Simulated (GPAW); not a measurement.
Computed results, one entry a study.

Screening of a field by 1T-BiSBr monolayer. The cell holds 3 atoms: 1 Br, 1 Bi and 1 S. Its edges and angles: a = 4.104 Å, b = 4.104 Å, c = 17.356 Å, α = 90.0°, β = 90.0°, γ = 120.0°. Vacuum lies along c. The calculation used GPAW, PAW setups; slab in vacuum (and 2 further levels or steps) in GPAW 26.7.0, with mode pw, cutoff 400 eV, PBE, k mesh (9, 9), fermi-dirac smearing, smearing width 0.05 eV, nbands 160, dipole on, probe 4.8 Å, vac 7 Å in one of its runs. The work function, upper and lower face (Fermi level placed in the gap by the smearing) is 5.683 and 5.704 eV and the ionisation energy from the upper face (highest filled level on the mesh) is 6.61 eV. The electron affinity from the upper face (lowest empty Kohn-Sham level on the mesh) is 4.86 eV and the dipole along the normal is 0.00160 e Å. The induced dipole per field is 0.403 e Å per V/Å and the out-of-plane polarisability per area, α/(ε0 A) is 5.00 Å. It took 9 runs, 13 min in all on 1 thread of Arm Neoverse V2, shared host (the runs of this entry). The field induces 0.403 e Å per V/Å, a polarisable thickness α/(ε0 A) of 5.00 Å beside 3.36 Å between the outermost nuclei. A perfect conductor would give the distance between its two image planes; a dielectric of thickness t gives t(1 - 1/ε). The levels nearest the Fermi level on the mesh lie 1.76 eV apart, so the slab is gapped there: the smearing puts the Fermi level inside the gap, and from either face the ionisation energy is the work function plus 0.93 eV. Both are Kohn-Sham levels on the mesh, and semilocal gaps are too small, so the affinity tends to come out too large and the ionisation energy too small. The layer's cell and atoms come from the relaxation; spin-orbit coupling and temperature are left out.

[Hosts, paths, dates, database ids (printed as entryN), source tags and the programs' standing remarks are cut or masked in the printed files.]
